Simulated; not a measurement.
# Simulated STM of Cu(110)-(2x1)-S, longbridge site, part 2 of 3

Aim: Tersoff-Hamann images and vacuum spectra of Cu(110)-(2x1)-S, longbridge site.

Plane-wave DFT, PBE, built-in PAW (the session's first sound run).

So far, work function, upper face (eV): step 2 (relaxing the slab) 5.11.

### 3. Band densities for the images

This step: plane-wave DFT, PBE, built-in PAW; Tersoff-Hamann images.

In the Tersoff-Hamann model the current follows the density of the states between the Fermi level and the bias, at the tip's place. That density is a faint tail, so the mesh is dense, empty bands are added and converged tightly, and narrow windows give the spectrum.

Input file input.yaml:

```yaml
crystal:
  lattice:
    - [3.61, 0.0, 0.0]
    - [0.0, 5.1053109602, 0.0]
    - [0.0, 0.0, 23.7126537985]
  atoms:
    - { symbol: Cu, position: [0.0, 0.0, 0.3584584025] }
    - { symbol: Cu, position: [0.0, 0.5, 0.3584584025] }
    - { symbol: Cu, position: [0.5, 0.25, 0.4122831558] }
    - { symbol: Cu, position: [0.5, 0.75, 0.4122831558] }
    - { symbol: Cu, position: [0.0, 0.0, 0.4649278129] }
    - { symbol: Cu, position: [0.0, 0.5, 0.4669798812] }
    - { symbol: Cu, position: [0.5, 0.2510512076, 0.5211201426] }
    - { symbol: Cu, position: [0.5, 0.7489487924, 0.5211201426] }
    - { symbol: Cu, position: [0.0, 0.0, 0.5721224942] }
    - { symbol: Cu, position: [0.0, 0.5, 0.573185462] }
    - { symbol: S, position: [0.5, 0.0, 0.6200621437] }
kpoints:
  mp_grid: { grid: [16, 12, 1] }
hamiltonian:
  xc: pbe
scf:
  occupations: { method: fermi_dirac, width: 0.05 }
  convergence: { dr2_threshold: 1.0e-09 }
  n_extra_bands: 23
efield:
  axis: 3
  dipole_correction: true
  ramp_position: 0.97
  ramp_width: 0.06
output:
  band_densities:
    - { e_range: [-0.3, 0] }
    - { e_range: [-1.0, 0] }
    - { e_range: [-2.0, 0] }
    - { e_range: [0, 0.3] }
    - { e_range: [0, 1.0] }
    - { e_range: [0, 2.0] }
    - { e_range: [-2.0, -1.8] }
    - { e_range: [-1.8, -1.6] }
    - { e_range: [-1.6, -1.4] }
    - { e_range: [-1.4, -1.2] }
    - { e_range: [-1.2, -1.0] }
    - { e_range: [-1.0, -0.8] }
    - { e_range: [-0.8, -0.6] }
    - { e_range: [-0.6, -0.4] }
    - { e_range: [-0.4, -0.2] }
    - { e_range: [-0.2, 0.0] }
    - { e_range: [0.0, 0.2] }
    - { e_range: [0.2, 0.4] }
    - { e_range: [0.4, 0.6] }
    - { e_range: [0.6, 0.8] }
    - { e_range: [0.8, 1.0] }
    - { e_range: [1.0, 1.2] }
    - { e_range: [1.2, 1.4] }
    - { e_range: [1.4, 1.6] }
    - { e_range: [1.6, 1.8] }
    - { e_range: [1.8, 2.0] }
  band_residual_tolerance: 0.0001
  dos: { projected: true, e_range: [-5, 4] }
  write_potential: true
  write_density: true
  volumetric_format: npy
```

Started as:

```console
> dft run input.yaml --threads 4 --pin off --max-ram 6144MiB --backend cpu --events-out ev --progress --plain --runs-dir out
```

Numbers of over 12 decimals in the logs are rounded to 6 here.

Log:

```text
[...]
Crystal: 11 atoms, lattice volume = 437.028 Å³
Basis set: ecut = 420 eV, 8559 PW (Γ)
Bands: 121, of which v1, the nominal top of the filled ones, is band 98 counted from 1 (97 counted from 0)
Symmetry: 4 space group operations
[...]
k-points: 63 of 192
[...]
SCF iter   1: F=—  HF=-67151.071353 eV  |F-HF|=—  |Δ(HF+E_count)|=         —  Δρ=3.18e-3  dr2=6.46e-2  ethr=1.77e-3  p=-0.089 e·Å  D=-3.67e-2 V/Å  ΔV_dip=0.87 eV  dr2_dipole=3.19e-3  V_vac-E_F(+/−)=5.04/4.17 eV  ⟨swp⟩=8.0  Hψ=33385  notcnv=0  defer=584
[...]
SCF iter  14: F=-67151.084197 eV  HF=-67151.084197 eV  |F-HF|=5.53e-10  |Δ(HF+E_count)|=   1.01e-8  Δρ=2.09e-7  dr2=1.72e-10  ethr=1.00e-12  p=-0.090 e·Å  D=-3.74e-2 V/Å  ΔV_dip=0.89 eV  dr2_dipole=5.58e-12  V_vac-E_F(+/−)=5.13/4.24 eV  ⟨swp⟩=5.4  Hψ=19405  notcnv=0
SCF 1 converged in 14 iterations: F = -67151.084197 eV  dr2 = 1.72e-10
[...]
SCF converged after 14 iterations
Free energy (F): -67151.084197 eV
[...]
Internal energy: -67151.052369 eV  (E = F + TS)
E sigma→0 (E₀):  -67151.068283 eV
Entropy (-TS):   -0.031827 eV (-2.893 meV/atom)
Fermi energy:    1.626237 eV
Dipole field:    D = -0.037407 V/Å  (p = -0.090343 e·Å, saw-weighted, corrected)
Work function:   Φ+ = 5.1298 eV   Φ− = 4.2428 eV
[...]
--- Band table (eV; the first three rows and the last of 63) ---
  k-point 0: bands = [... 94 lower, 0.4896, 1.3717, 1.3820, 1.6449, 1.9237, 2.3396, 2.8997, 3.3387, ... 19 higher]
  k-point 1: bands = [... 94 lower, 0.5061, 1.0349, 1.4006, 1.5167, 2.1449, 2.3993, 2.9454, 3.6635, ... 19 higher]
  k-point 2: bands = [... 94 lower, 0.5257, 0.6087, 1.2145, 1.4710, 1.9800, 2.8426, 3.4942, 3.8328, ... 19 higher]
  k-point 62: bands = [... 94 lower, 0.4070, 0.7141, 0.9020, 1.0752, 1.3828, 1.8818, 2.4067, 3.0305, ... 19 higher]
--- Band densities, each state counted as filled ---
  window                                       electrons  max residual (eV)  cut levels
  e_range: [-0.3, 0]                            1.156250             3.6e-6           0
  e_range: [-1, 0]                              4.302083             3.6e-6           0
  e_range: [-2, 0]                             34.135417             3.6e-6           0
  e_range: [0, 0.3]                             1.104167             4.9e-5           0
  e_range: [0, 1]                               3.552083             4.9e-5           0
  e_range: [0, 2]                               6.708333             4.9e-5           0
  e_range: [-2, -1.8]                           7.791667             1.9e-6           0
  e_range: [-1.8, -1.6]                         9.437500             2.4e-6           0
  e_range: [-1.6, -1.4]                         8.833333             2.2e-6           0
  e_range: [-1.4, -1.2]                         1.989583             2.1e-6           0
  e_range: [-1.2, -1]                           1.781250             2.6e-6           0
  e_range: [-1, -0.8]                           1.052083             2.2e-6           0
  e_range: [-0.8, -0.6]                         0.833333             2.3e-6           0
  e_range: [-0.6, -0.4]                         0.802083             2.5e-6           0
  e_range: [-0.4, -0.2]                         0.864583             2.6e-6           0
  e_range: [-0.2, 0]                            0.750000             3.6e-6           0
  e_range: [0, 0.2]                             0.708333             3.5e-5           0
  e_range: [0.2, 0.4]                           0.875000             4.9e-5           0
  e_range: [0.4, 0.6]                           0.864583             4.9e-5           0
  e_range: [0.6, 0.8]                           0.395833             4.0e-5           0
  e_range: [0.8, 1]                             0.708333             4.3e-5           0
  e_range: [1, 1.2]                             0.312500             4.7e-5           0
  e_range: [1.2, 1.4]                           0.802083             4.9e-5           0
  e_range: [1.4, 1.6]                           0.593750             4.9e-5           0
  e_range: [1.6, 1.8]                           0.822917             4.9e-5           0
  e_range: [1.8, 2]                             0.625000             4.9e-5           0
```

Elapsed: 5.6 min, on 4 threads of Arm Neoverse N1, shared host; peak memory 3.6 GiB.

Numbers from this step:

| Property | Result |
| --- | --- |
| energy at zero smearing | -67151.0683 eV |
| work function, upper face | 5.130 eV |
| dipole along the normal | -0.09034 e·Å |
| decay constant at -0.3 V | 1.243 Å⁻¹ |
| decay constant at -1 V | 1.324 Å⁻¹ |
| decay constant at -2 V | 1.368 Å⁻¹ |
| decay constant at +0.3 V | 1.235 Å⁻¹ |
| decay constant at +1 V | 1.168 Å⁻¹ |
| decay constant at +2 V | 1.084 Å⁻¹ |
| step between the vacuum levels | 0.8870 eV |

Tip height over the top atom over a1 and a2. Constant current at the density 1.447e-04 e/Å^3, sample bias +2 V.

Ten even steps from '_' (2.58 Å) to '@' (3.31 Å):
```
********####%%%%@@@@@@@@@@@@@@@@@@@@%%%%####******
++++++****####%%%%%%@@@@@@@@@@@@%%%%%%####****++++
====++++******####%%%%%%%%%%%%%%%%####******++++==
----======++++******############******++++======--
::::::----======++++++++****++++++++======----::::
........::::--------============--------::::......
________........::::::::::::::::::::........______
________________....................______________
__________________________________________________
________________....................______________
________........::::::::::::::::::::........______
........::::--------============--------::::......
::::::----======++++++++****++++++++======----::::
----======++++******############******++++======--
====++++******####%%%%%%%%%%%%%%%%####******++++==
++++++****####%%%%%%@@@@@@@@@@@@%%%%%%####****++++
********####%%%%@@@@@@@@@@@@@@@@@@@@%%%%####******
******######%%%%@@@@@@@@@@@@@@@@@@@@%%%%######****
```
Columns: a1 from 0 to 0.96; rows upwards: a2 from 0 to 0.944.

Tip height over the top atom over a1 and a2. Constant current at the density 1.904e-06 e/Å^3, sample bias +2 V.

Ten even steps from '_' (4.83 Å) to '@' (5.14 Å):
```
######%%%%%%%%%%@@@@@@@@@@@@@@@@@@@@%%%%%%%%%%####
############%%%%%%%%%%@@@@@@@@%%%%%%%%%%##########
**********##########%%%%%%%%%%%%##########********
++++++++++++****************************++++++++++
------==========++++++++++++++++++++==========----
::::::::::::----------------------------::::::::::
................::::::::::::::::::::..............
______________........................____________
____________________............__________________
______________........................____________
................::::::::::::::::::::..............
::::::::::::----------------------------::::::::::
------==========++++++++++++++++++++==========----
++++++++++++****************************++++++++++
**********##########%%%%%%%%%%%%##########********
############%%%%%%%%%%@@@@@@@@%%%%%%%%%%##########
######%%%%%%%%%%@@@@@@@@@@@@@@@@@@@@%%%%%%%%%%####
%%%%%%%%%%%%%%@@@@@@@@@@@@@@@@@@@@@@@@%%%%%%%%%%%%
```
Columns: a1 from 0 to 0.96; rows upwards: a2 from 0 to 0.944.

Tip height over the top atom over a1 and a2. Constant current at the density 5.955e-08 e/Å^3, sample bias -0.3 V.

Values in Å, 12 rows by 16 columns, each cell a mean:
```
5.04 5.04 5.05 5.07 5.08 5.10 5.11 5.12 5.12 5.12 5.11 5.09 5.08 5.06 5.05 5.04
5.01 5.02 5.03 5.04 5.06 5.07 5.08 5.09 5.09 5.09 5.08 5.07 5.05 5.04 5.02 5.02
4.96 4.97 4.98 4.99 5.01 5.02 5.03 5.04 5.04 5.04 5.03 5.02 5.00 4.99 4.97 4.97
4.92 4.92 4.93 4.94 4.96 4.97 4.98 4.99 4.99 4.98 4.98 4.97 4.95 4.94 4.93 4.92
4.86 4.87 4.87 4.89 4.90 4.91 4.92 4.93 4.93 4.92 4.92 4.91 4.89 4.88 4.87 4.86
4.84 4.84 4.85 4.86 4.88 4.89 4.90 4.90 4.90 4.90 4.89 4.88 4.87 4.86 4.85 4.84
4.85 4.86 4.87 4.88 4.89 4.90 4.91 4.92 4.92 4.92 4.91 4.90 4.89 4.87 4.86 4.86
4.89 4.90 4.91 4.92 4.93 4.94 4.95 4.96 4.96 4.96 4.95 4.94 4.93 4.91 4.90 4.89
4.95 4.96 4.97 4.98 5.00 5.01 5.02 5.03 5.03 5.02 5.02 5.00 4.99 4.98 4.96 4.95
5.00 5.00 5.01 5.03 5.04 5.06 5.07 5.07 5.07 5.07 5.06 5.05 5.04 5.02 5.01 5.00
5.03 5.04 5.05 5.06 5.08 5.09 5.11 5.11 5.12 5.11 5.10 5.09 5.07 5.06 5.04 5.04
5.05 5.05 5.06 5.08 5.09 5.11 5.12 5.13 5.13 5.13 5.12 5.10 5.09 5.07 5.06 5.05
```
Columns: a1 from 0 to 0.96; rows upwards: a2 from 0 to 0.944.

Tip height over the top atom over a1 and a2. Constant current at the density 3.610e-05 e/Å^3, sample bias -1 V.

Ten even steps from '0' (2.33 Å) to '9' (3.30 Å):
```
7777888999999999999888777
6677788899999999998887776
6666777888899998888777666
5555667777888888777766555
4444556667777777766655444
2233444555666666555444332
1112233344444444443332211
0001112233333333332211100
0000011222233332222110000
0001112233333333332211100
1112233344444444443332211
2233444555666666555444332
4444556667777777766655444
5555667777888888777766555
6666777888899998888777666
6677788899999999998887776
7777888999999999999888777
7777888999999999999888777
```
Columns: a1 from 0 to 0.96; rows upwards: a2 from 0 to 0.944.

Density over a1 and a2. Constant height 5 Å over the top atom, sample bias -0.3 V.

Ten even steps from '0' (4.12 × 1e-8 e/Å³) to '9' (8.37 × 1e-8 e/Å³):
```
5566677889999999988776665
5555667778888888877766555
4444556667777777766655444
3333444555666666555444333
2222333344444444443333222
1111122223333333322221111
0000111112222222211111000
0000000111111111111000000
0000000001111111100000000
0000000111111111111000000
0000111112222222211111000
1111122223333333322221111
2222333344444444443333222
3333444555666666555444333
4444556667777777766655444
5555667778888888877766555
5566677889999999988776665
6666677889999999988776666
```
Columns: a1 from 0 to 0.96; rows upwards: a2 from 0 to 0.944.

Local density of states 4 A over the top atom against energy, zero at the Fermi level; values in e/(Å³ eV):

```csv
energy (eV),mean over the cell,over S (atom 11),over Cu (atom 9)
-1.90,9.6e-7,2.1e-6,9.7e-7
-1.70,6.0e-7,1.2e-6,4.9e-7
-1.50,1.3e-6,2.3e-6,9.3e-7
-1.30,1.1e-6,1.6e-6,6.8e-7
-1.10,3.6e-6,8.0e-6,4.3e-6
-0.90,2.5e-6,5.1e-6,3.3e-6
-0.70,3.0e-6,6.0e-6,3.6e-6
-0.50,1.9e-6,3.7e-6,2.6e-6
-0.30,2.4e-6,4.0e-6,3.0e-6
-0.10,2.9e-6,5.0e-6,3.2e-6
0.10,2.4e-6,4.6e-6,2.2e-6
0.30,1.0e-5,1.8e-5,1.4e-5
0.50,1.4e-5,2.6e-5,1.8e-5
0.70,2.7e-6,5.3e-6,3.2e-6
0.90,2.8e-6,5.7e-6,3.1e-6
1.10,9.9e-7,1.6e-6,1.5e-6
1.30,1.5e-5,2.4e-5,1.9e-5
1.50,1.2e-5,1.9e-5,1.4e-5
1.70,1.8e-5,2.3e-5,1.7e-5
1.90,4.9e-6,7.2e-6,4.8e-6
```

States from -0.3 to 0 eV. Table of planar mean of the window's density by height over the top atom:

```
height over the top atom (Å)  planar mean of the window's density (e/Å³)
                        1.50                                      4.4e-4
                        1.75                                      2.2e-4
                        2.00                                      1.1e-4
                        2.25                                      5.8e-5
                        2.50                                      3.0e-5
                        2.75                                      1.6e-5
                        3.00                                      8.6e-6
                        3.25                                      4.6e-6
                        3.50                                      2.4e-6
                        3.75                                      1.3e-6
                        4.00                                      7.0e-7
                        4.25                                      3.8e-7
                        4.50                                      2.0e-7
                        4.75                                      1.1e-7
                        5.00                                      6.0e-8
                        5.25                                      3.2e-8
                        5.50                                      1.8e-8
                        5.75                                      9.6e-9
                        6.00                                      5.2e-9
                        6.25                                      2.9e-9
                        6.50                                      1.6e-9
                        6.75                                     8.9e-10
                        7.00                                     5.1e-10
                        7.25                                     3.0e-10
```

Projected DOS per atom over height of the atomic layer and energy from the Fermi level. Layers: Cu2 Cu2 Cu2 Cu2 Cu2 S from below.

Values in states/eV, 22 rows by 6 columns, each cell a mean:
```
0.06 0.06 0.08 0.13 0.16 0.18
0.09 0.08 0.09 0.15 0.16 0.18
0.10 0.09 0.09 0.09 0.13 0.10
0.15 0.12 0.12 0.12 0.22 0.17
0.12 0.15 0.16 0.15 0.21 0.19
0.28 0.19 0.18 0.20 0.20 0.22
0.25 0.18 0.17 0.19 0.21 0.26
0.17 0.16 0.14 0.15 0.15 0.17
0.36 0.24 0.18 0.25 0.22 0.60
0.19 0.25 0.14 0.19 0.27 0.49
0.32 0.28 0.28 0.28 0.43 0.89
0.37 0.30 0.34 0.30 0.42 1.02
0.71 0.40 0.61 0.53 0.88 1.25
6.30 3.73 3.38 3.06 3.90 0.55
5.29 3.16 3.49 2.85 4.10 0.40
4.14 2.82 2.73 2.96 2.40 0.46
3.50 3.90 4.18 4.34 3.25 0.55
2.43 3.36 2.68 3.22 2.34 0.58
1.23 2.78 1.71 1.95 1.66 0.46
0.76 2.37 2.75 2.65 1.93 0.84
0.65 1.23 1.71 1.22 1.38 1.05
0.27 0.65 0.93 0.99 1.45 1.72
```
Columns: height of the atomic layer (Å) from 8.5 to 14.7 (not evenly spaced); rows upwards: energy from the Fermi level (eV) from -4.97 to 3.92.

Band density in the cb plane at fractional x = 0.500, with atoms of Cu and S within 0.2 Å of it.

Ten steps, logarithmic in the rise over the least value, from '0' (0.00 Å⁻³) to '9' (0.14 Å⁻³), each cell a mean:
```
00011223332222222211246655421000000000000000
00011222334322222431135665421000000000000000
00011222368622225873123454310000000000000000
00001122369732237983212232110000000000000000
00001122246532235753321111000000000000000000
00001122222222233333321100000000000000000000
00001122222222233343321100000000000000000000
00001122222222233333321100000000000000000000
00001122234322234433321110000000000000000000
00001122358732236973211221100000000000000000
00011122369732226983112443210000000000000000
00011222346522223662024565320000000000000000
00011222332222222221145665421000000000000000
00012223333223322211246435421000000000000000
```
Columns run along c (16.0 Å, from fractional 0.26 to 0.93 of the cell), rows up along b (5.1 Å). Atoms in or near the plane, at fractional coordinates: Cu at (0.41, 0.25), Cu at (0.41, 0.75), Cu at (0.52, 0.25), Cu at (0.52, 0.75), S at (0.62, 0.00).

Band density in the cb plane at fractional x = 0.500, with atoms of Cu and S within 0.2 Å of it.

Ten steps, logarithmic in the rise over the least value, from '0' (0.00 Å⁻³) to '9' (0.61 Å⁻³), each cell a mean:
```
00001122222222211111246666431000000000000000
00001122234322212441135676421000000000000000
00001122268722226973124554310000000000000000
00001122269722237983112333210000000000000000
00001122246522235753111111100000000000000000
00001112223222223222110000000000000000000000
00001112222211222222110000000000000000000000
00001112222221222222110000000000000000000000
00001122234322234432111111000000000000000000
00001122268722236973111222100000000000000000
00001122269722237983123444210000000000000000
00001122246522224662135665421000000000000000
00001122223222211221246676421000000000000000
00011122222222221111245435431000000000000000
```
Columns run along c (16.0 Å, from fractional 0.26 to 0.93 of the cell), rows up along b (5.1 Å). Atoms in or near the plane, at fractional coordinates: Cu at (0.41, 0.25), Cu at (0.41, 0.75), Cu at (0.52, 0.25), Cu at (0.52, 0.75), S at (0.62, 0.00).

Band density in the cb plane at fractional x = 0.500, with atoms of Cu and S within 0.2 Å of it.

Ten steps, logarithmic in the rise over the least value, from '0' (0.0 Å⁻³) to '9' (6.6 Å⁻³), each cell a mean:
```
00000000011100001110012223210000000000000000
00000000134410013431012333100000000000000000
00000001269731026873101222100000000000000000
00000001379831037983100111000000000000000000
00000000257520024762000000000000000000000000
00000000022210011221000000000000000000000000
00000000000000000000000000000000000000000000
00000000011100001110000000000000000000000000
00000000134410013441000000000000000000000000
00000001269730026973100000000000000000000000
00000001379831027983101111000000000000000000
00000000257520014752012332100000000000000000
00000000112210001220012333210000000000000000
00000000000000000000012113210000000000000000
```
Columns run along c (16.0 Å, from fractional 0.26 to 0.93 of the cell), rows up along b (5.1 Å). Atoms in or near the plane, at fractional coordinates: Cu at (0.41, 0.25), Cu at (0.41, 0.75), Cu at (0.52, 0.25), Cu at (0.52, 0.75), S at (0.62, 0.00).

By hand: a state at energy E under a flat barrier decays with κ = 0.512 √(barrier in eV) Å⁻¹. For the window at +0.3 V the mean barrier is 5.13 − (+0.15) = 4.98 eV, so κ = 1.14 Å⁻¹ for states at the zone centre; the fit gives 1.24 Å⁻¹. It is larger, as for states with momentum along the surface, which decay faster.

Over the biases and setpoints the corrugation runs from 0.29 to 1.1 Å.

(Continued in part 3 of 3.)

[Logs are printed without paths, hosts, clocks, repeated set-up lines and the standing remarks that a program may print on its own settings, such as how far it seeks lower states.]

[Hosts, paths, dates, database ids (printed as entryN), source tags and the programs' standing remarks are cut or masked in the printed files.]
